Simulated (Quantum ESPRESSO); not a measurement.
# Band extrema and thermoelectric coefficients of GaAs (4H polytype, cell built by hand), part 3 of 6

Aim: where do the bands of GaAs (4H polytype, cell built by hand) have their extrema, how heavy are electrons and holes, and what Seebeck coefficient follows?

Quantum ESPRESSO 7.5; DFT PBEsol, scalar-relativistic, plane waves, GBRV ultrasoft pseudopotentials.

So far, gap on the ground-state mesh (eV): step 2 (a first look on a coarse mesh) 0.465; step 3 (relaxation) 0.452. The relaxed cell has a = 3.992, c = 13.099 Å (conventional setting).

**4. Ground state**

The self-consistent density of the unstrained cell, on which its band runs build.

File scf.in:

```
 &control
    calculation='scf',
    prefix='x',
    outdir='./tmp',
    pseudo_dir='./pseudo',
    tprnfor=.true.,
    tstress=.true.,
 /
 &system
    ibrav=0,
    nat=8,
    ntyp=2,
    ecutwfc=45.0,
    ecutrho=270.0,
    occupations='fixed',
    nbnd=50,
 /
 &electrons
    conv_thr=1.0d-12,
    mixing_beta=0.7,
    electron_maxstep=100,
 /
ATOMIC_SPECIES
 Ga     69.7230  Ga.upf
 As     74.9216  As.upf
CELL_PARAMETERS angstrom
     3.992317418    0.000000000    0.000000000
    -1.996158709    3.457448304    0.000000000
     0.000000000    0.000000000   13.099255631
ATOMIC_POSITIONS crystal
 Ga     0.666666667   0.333333333  -0.000123255
 Ga     0.000000000   0.000000000   0.250368500
 Ga     0.333333333   0.666666667   0.499876745
 Ga     0.000000000   0.000000000   0.750368500
 As     0.666666667   0.333333333   0.187761857
 As     0.000000000   0.000000000   0.436992898
 As     0.333333333   0.666666667   0.687761857
 As     0.000000000   0.000000000   0.936992898
K_POINTS automatic
 9 9 4 0 0 0
```

Launch:

```
OMP_NUM_THREADS=1 mpirun -n 4 pw.x -nk 4 -in scf.in > scf.out
```

Output:

```text
[banner, memory and clock lines left out]
Program PWSCF v.7.5

     Message from routine setup:
     using ibrav=0 with symmetry is DISCOURAGED, use correct ibrav instead

     G-vector sticks info

     bravais-lattice index     =            0
     lattice parameter (alat)  =       7.5444  a.u.
     unit-cell volume          =    1220.1802 (a.u.)^3
     number of atoms/cell      =            8
     number of atomic types    =            2
     number of electrons       =        96.00
     number of Kohn-Sham states=           50
     kinetic-energy cutoff     =      45.0000  Ry
     charge density cutoff     =     270.0000  Ry
     scf convergence threshold =      1.0E-12
     mixing beta               =       0.7000
     number of iterations used =            8  plain     mixing
     Exchange-correlation= SLA  PW   PSX  PSC
                           (   1   4  10   8   0   0   0)

     celldm(1)=   7.544387  celldm(2)=   0.000000  celldm(3)=   0.000000
     celldm(4)=   0.000000  celldm(5)=   0.000000  celldm(6)=   0.000000

     crystal axes: (cart. coord. in units of alat)
               a(1) = (   1.000000   0.000000   0.000000 )
               a(2) = (  -0.500000   0.866025   0.000000 )
               a(3) = (   0.000000   0.000000   3.281116 )

     reciprocal axes: (cart. coord. in units 2 pi/alat)
               b(1) = (  1.000000  0.577350 -0.000000 )
               b(2) = (  0.000000  1.154701  0.000000 )
               b(3) = (  0.000000 -0.000000  0.304774 )

     PseudoPot. # 1 for Ga read from file:
     ./pseudo/Ga.upf
     Pseudo is Ultrasoft + core correction, Zval = 19.0
     Using radial grid of  871 points,  6 beta functions with:
                l(1) =   0
                l(2) =   0
                l(3) =   1
                l(4) =   1
                l(5) =   2
                l(6) =   2
     Q(r) pseudized with  8 coefficients,  rinner =    1.250   1.250   1.250
                                                       1.250   1.250

     PseudoPot. # 2 for As read from file:
     ./pseudo/As.upf
     Pseudo is Ultrasoft + core correction, Zval =  5.0
     Using radial grid of  875 points,  6 beta functions with:
                l(1) =   0
                l(2) =   0
                l(3) =   1
                l(4) =   1
                l(5) =   2
                l(6) =   2
     Q(r) pseudized with  8 coefficients,  rinner =    1.300   1.300   1.300
                                                       1.300   1.300

     atomic species   valence    mass     pseudopotential
     Ga               19.00    69.72300     Ga( 1.00)
     As                5.00    74.92160     As( 1.00)

     12 Sym. Ops. (no inversion) found ( 6 have fractional translation)

   Cartesian axes

     site n.     atom                  positions (alat units)
         1        Ga     tau(   1) = (   0.5000000   0.2886751  -0.0004044  )
         2        Ga     tau(   2) = (   0.0000000   0.0000000   0.8214880  )
         3        Ga     tau(   3) = (  -0.0000000   0.5773503   1.6401535  )
         4        Ga     tau(   4) = (   0.0000000   0.0000000   2.4620459  )
         5        As     tau(   5) = (   0.5000000   0.2886751   0.6160684  )
         6        As     tau(   6) = (   0.0000000   0.0000000   1.4338243  )
         7        As     tau(   7) = (  -0.0000000   0.5773503   2.2566263  )
         8        As     tau(   8) = (   0.0000000   0.0000000   3.0743822  )

     number of k points=    36
                       cart. coord. in units 2pi/alat
        k(    1) = (   0.0000000   0.0000000   0.0000000), wk =   0.0061728
        k(    2) = (   0.0000000   0.0000000   0.0761936), wk =   0.0123457
        k(    3) = (   0.0000000   0.0000000  -0.1523872), wk =   0.0061728
        k(    4) = (   0.0000000   0.1283001   0.0000000), wk =   0.0370370
        k(    5) = (   0.0000000   0.1283001   0.0761936), wk =   0.0740741
        k(    6) = (   0.0000000   0.1283001  -0.1523872), wk =   0.0370370
        k(    7) = (   0.0000000   0.2566001   0.0000000), wk =   0.0370370
        k(    8) = (   0.0000000   0.2566001   0.0761936), wk =   0.0740741
        k(    9) = (   0.0000000   0.2566001  -0.1523872), wk =   0.0370370
        k(   10) = (   0.0000000   0.3849002   0.0000000), wk =   0.0370370
        k(   11) = (   0.0000000   0.3849002   0.0761936), wk =   0.0740741
        k(   12) = (   0.0000000   0.3849002  -0.1523872), wk =   0.0370370
        k(   13) = (   0.0000000   0.5132002   0.0000000), wk =   0.0370370
        k(   14) = (   0.0000000   0.5132002   0.0761936), wk =   0.0740741
        k(   15) = (   0.0000000   0.5132002  -0.1523872), wk =   0.0370370
        k(   16) = (   0.1111111   0.1924501   0.0000000), wk =   0.0370370
[...]
k(   29) = (   0.2222222   0.3849002   0.0761936), wk =   0.0740741
        k(   30) = (   0.2222222   0.3849002  -0.1523872), wk =   0.0370370
        k(   31) = (   0.2222222   0.5132002   0.0000000), wk =   0.0740741
        k(   32) = (   0.2222222   0.5132002   0.0761936), wk =   0.1481481
        k(   33) = (   0.2222222   0.5132002  -0.1523872), wk =   0.0740741
        k(   34) = (   0.3333333   0.5773503   0.0000000), wk =   0.0123457
        k(   35) = (   0.3333333   0.5773503   0.0761936), wk =   0.0246914
        k(   36) = (   0.3333333   0.5773503  -0.1523872), wk =   0.0123457

     Dense  grid:    91437 G-vectors     FFT dimensions: (  40,  40, 144)

     Smooth grid:    49659 G-vectors     FFT dimensions: (  36,  36, 108)

     Initial potential from superposition of free atoms

     starting charge      91.9991, renormalised to      96.0000
     Starting wfcs are   64 randomized atomic wfcs

     per-process dynamical memory:   107.8 Mb

     Self-consistent Calculation

     iteration #  1     ecut=    45.00 Ry     beta= 0.70
     Davidson diagonalization with overlap
     ethr =  1.00E-02,  avg # of iterations =  3.1

     total energy              =   -1803.60450453 Ry
     estimated scf accuracy    <      25.50222958 Ry

     iteration #  2     ecut=    45.00 Ry     beta= 0.70
     Davidson diagonalization with overlap
     ethr =  1.00E-02,  avg # of iterations =  3.0

     total energy              =   -1817.33755516 Ry
     estimated scf accuracy    <      24.41558121 Ry

     iteration #  3     ecut=    45.00 Ry     beta= 0.70
     Davidson diagonalization with overlap
     ethr =  1.00E-02,  avg # of iterations =  2.3

     total energy              =   -1819.97873675 Ry
     estimated scf accuracy    <       1.56209314 Ry

     iteration #  4     ecut=    45.00 Ry     beta= 0.70
     Davidson diagonalization with overlap
[...]
iteration # 15     ecut=    45.00 Ry     beta= 0.70
     Davidson diagonalization with overlap
     ethr =  1.76E-12,  avg # of iterations =  2.2

     total energy              =   -1820.08247123 Ry
     estimated scf accuracy    <          6.8E-12 Ry

     iteration # 16     ecut=    45.00 Ry     beta= 0.70
     Davidson diagonalization with overlap
     ethr =  1.00E-13,  avg # of iterations =  4.6

     total energy              =   -1820.08247123 Ry
     estimated scf accuracy    <          2.0E-11 Ry

     iteration # 17     ecut=    45.00 Ry     beta= 0.70
     Davidson diagonalization with overlap
     ethr =  1.00E-13,  avg # of iterations =  1.2

     total energy              =   -1820.08247123 Ry
     estimated scf accuracy    <          2.2E-12 Ry

     iteration # 18     ecut=    45.00 Ry     beta= 0.70
     Davidson diagonalization with overlap
     ethr =  1.00E-13,  avg # of iterations =  1.0

     End of self-consistent calculation

          k = 0.0000 0.0000 0.0000 (  6113 PWs)   bands (ev):

   -86.9811 -86.9810 -86.9810 -86.9809 -86.9809 -86.9808 -86.9808 -86.9802
   -86.9789 -86.9789 -86.9786 -86.9786  -7.6749  -7.6389  -7.6343  -7.5924
    -7.5908  -7.5908  -7.5846  -7.5846  -7.5798  -7.5798  -7.5747  -7.5747
    -7.5151  -7.5151  -7.5138  -7.5138  -7.5090  -7.5090  -7.5065  -7.5065
    -5.6106  -4.9236  -4.9093  -3.8389   0.4656   2.9399   2.9774   5.9898
     5.9898   6.4668   6.4668   6.5256   6.5256   7.1026   7.1967   7.1967
     7.6487   7.9781

          k = 0.0000 0.0000 0.0762 (  6137 PWs)   bands (ev):

   -86.9812 -86.9811 -86.9810 -86.9810 -86.9809 -86.9809 -86.9808 -86.9805
   -86.9788 -86.9788 -86.9788 -86.9788  -7.6722  -7.6520  -7.6204  -7.5960
    -7.5902  -7.5902  -7.5861  -7.5861  -7.5785  -7.5785  -7.5751  -7.5751
    -7.5149  -7.5149  -7.5140  -7.5140  -7.5086  -7.5086  -7.5069  -7.5069
    -5.5643  -5.2076  -4.5770  -3.9508   0.6680   2.0087   4.0119   6.0242
     6.0242   6.2441   6.2857   6.2857   6.7326   6.7326   7.1311   7.1311
     8.0166   8.3063

          k = 0.0000 0.0000-0.1524 (  6148 PWs)   bands (ev):

   -86.9812 -86.9812 -86.9810 -86.9810 -86.9810 -86.9810 -86.9807 -86.9807
   -86.9788 -86.9788 -86.9788 -86.9788  -7.6642  -7.6642  -7.6061  -7.6061
    -7.5884  -7.5884  -7.5884  -7.5884  -7.5765  -7.5765  -7.5765  -7.5765
    -7.5145  -7.5145  -7.5145  -7.5145  -7.5077  -7.5077  -7.5077  -7.5077
[...]
8.1323   8.1323

          k = 0.0000 0.1283 0.0000 (  6178 PWs)   bands (ev):

[...]
8.7649   8.9084

          k = 0.0000 0.1283 0.0762 (  6179 PWs)   bands (ev):

[...]
8.9211   8.9678

          k = 0.0000 0.1283-0.1524 (  6186 PWs)   bands (ev):

[...]
9.0099   9.0099

          k = 0.0000 0.2566 0.0000 (  6218 PWs)   bands (ev):

[...]
9.0257   9.1762

          k = 0.0000 0.2566 0.0762 (  6202 PWs)   bands (ev):

[...]
8.8292   9.1941

          k = 0.0000 0.2566-0.1524 (  6186 PWs)   bands (ev):

[...]
8.8878   8.8878

          k = 0.0000 0.3849 0.0000 (  6230 PWs)   bands (ev):

[...]
8.5708   8.6940

          k = 0.0000 0.3849 0.0762 (  6234 PWs)   bands (ev):

[...]
8.3921   8.9020

          k = 0.0000 0.3849-0.1524 (  6224 PWs)   bands (ev):

[...]
8.5808   8.5808

          k = 0.0000 0.5132 0.0000 (  6230 PWs)   bands (ev):

[...]
8.2255   8.3348

          k = 0.0000 0.5132 0.0762 (  6234 PWs)   bands (ev):

[...]
8.3190   8.6197

          k = 0.0000 0.5132-0.1524 (  6248 PWs)   bands (ev):

[...]
k = 0.1111 0.1925 0.0000 (  6220 PWs)   bands (ev):

[...]
k = 0.1111 0.1925 0.0762 (  6193 PWs)   bands (ev):

[...]
k = 0.1111 0.1925-0.1524 (  6182 PWs)   bands (ev):

[...]
k = 0.1111 0.3208 0.0000 (  6230 PWs)   bands (ev):

[...]
k = 0.1111 0.3208 0.0762 (  6227 PWs)   bands (ev):

[...]
k = 0.1111 0.3208-0.1524 (  6216 PWs)   bands (ev):

[...]
k = 0.1111 0.4491 0.0000 (  6228 PWs)   bands (ev):

[...]
k = 0.1111 0.4491 0.0762 (  6231 PWs)   bands (ev):

[...]
k = 0.1111 0.4491-0.1524 (  6236 PWs)   bands (ev):

[...]
k = 0.1111 0.5774 0.0000 (  6232 PWs)   bands (ev):

[...]
k = 0.1111 0.5774 0.0762 (  6224 PWs)   bands (ev):

[...]
k = 0.1111 0.5774-0.1524 (  6228 PWs)   bands (ev):

[...]
k = 0.2222 0.3849 0.0000 (  6242 PWs)   bands (ev):

[...]
k = 0.2222 0.3849 0.0762 (  6240 PWs)   bands (ev):

[...]
9.4142   9.9579

          k = 0.2222 0.3849-0.1524 (  6226 PWs)   bands (ev):

[...]
9.5147   9.5147

          k = 0.2222 0.5132 0.0000 (  6222 PWs)   bands (ev):

[...]
9.0979   9.5804

          k = 0.2222 0.5132 0.0762 (  6229 PWs)   bands (ev):

[...]
9.3652   9.4796

          k = 0.2222 0.5132-0.1524 (  6230 PWs)   bands (ev):

[...]
9.4850   9.4850

          k = 0.3333 0.5774 0.0000 (  6222 PWs)   bands (ev):

[...]
9.2849  10.0709

          k = 0.3333 0.5774 0.0762 (  6240 PWs)   bands (ev):

[...]
-3.3007  -3.2648  -3.2597  -3.2597   0.5065   0.6446   0.6446   0.8309
     2.9412   2.9412   3.7185   3.7185   4.2960   4.9672   4.9672   5.2413
     9.5452   9.6460

          k = 0.3333 0.5774-0.1524 (  6222 PWs)   bands (ev):

   -86.9815 -86.9815 -86.9814 -86.9814 -86.9810 -86.9810 -86.9808 -86.9808
   -86.9793 -86.9793 -86.9793 -86.9793  -7.6909  -7.6909  -7.6872  -7.6872
    -7.5684  -7.5684  -7.5583  -7.5583  -7.5579  -7.5579  -7.5508  -7.5508
    -7.5209  -7.5209  -7.5156  -7.5156  -7.5146  -7.5146  -7.5067  -7.5067
    -3.2830  -3.2830  -3.2597  -3.2597   0.6429   0.6429   0.6585   0.6585
     3.0089   3.0089   3.5860   3.5860   4.7409   4.7409   5.0673   5.0673
     9.2866   9.2866

     highest occupied, lowest unoccupied level (ev):     7.1967    7.6487

!    total energy              =   -1820.08247123 Ry
     estimated scf accuracy    <          1.9E-13 Ry

     The total energy is the sum of the following terms:
     one-electron contribution =   -1629.16628322 Ry
     hartree contribution      =     845.54443396 Ry
     xc contribution           =    -317.23429360 Ry
     ewald contribution        =    -719.22632837 Ry

     convergence has been achieved in  18 iterations

     Forces acting on atoms (cartesian axes, Ry/au):

     atom    1 type  1   force =    -0.00000000    0.00000000   -0.00001379
     atom    2 type  1   force =     0.00000000    0.00000000    0.00000059
     atom    3 type  1   force =     0.00000000    0.00000000   -0.00001379
     atom    4 type  1   force =     0.00000000    0.00000000    0.00000059
     atom    5 type  2   force =     0.00000000   -0.00000000    0.00000616
     atom    6 type  2   force =     0.00000000    0.00000000    0.00000704
     atom    7 type  2   force =     0.00000000    0.00000000    0.00000616
     atom    8 type  2   force =     0.00000000    0.00000000    0.00000704

     Total force =     0.000024     Total SCF correction =     0.000000

     Computing stress (Cartesian axis) and pressure

          total   stress  (Ry/bohr**3)                   (kbar)     P=        0.01
  -0.00000018  -0.00000000   0.00000000           -0.03       -0.00        0.00
  -0.00000000  -0.00000018   0.00000000           -0.00       -0.03        0.00
   0.00000000   0.00000000   0.00000064            0.00        0.00        0.09

     XML data file, charge density, pseudopotentials, collected wavefunctions
```

Run time: 2.1 min. Hardware: 4 MPI ranks of Arm Neoverse V2, shared host; peak memory 0.22 GiB; 8.4 min of CPU time.

Numbers from this step:

- free energy: -24763.4836 eV

At this level the gap is 0.45 eV on the k-mesh of the self-consistent run, which can miss the band edges.

[end of part 3 of 6]

[Launcher and loader lines and one remark on files are left out of these logs.]

[Logs are printed without paths, hosts, clocks, repeated set-up lines and the standing remarks that a program may print on its own settings, such as how far it seeks lower states.]

[Hosts, paths, dates, database ids (printed as entryN), source tags and the programs' standing remarks are cut or masked in the printed files.]
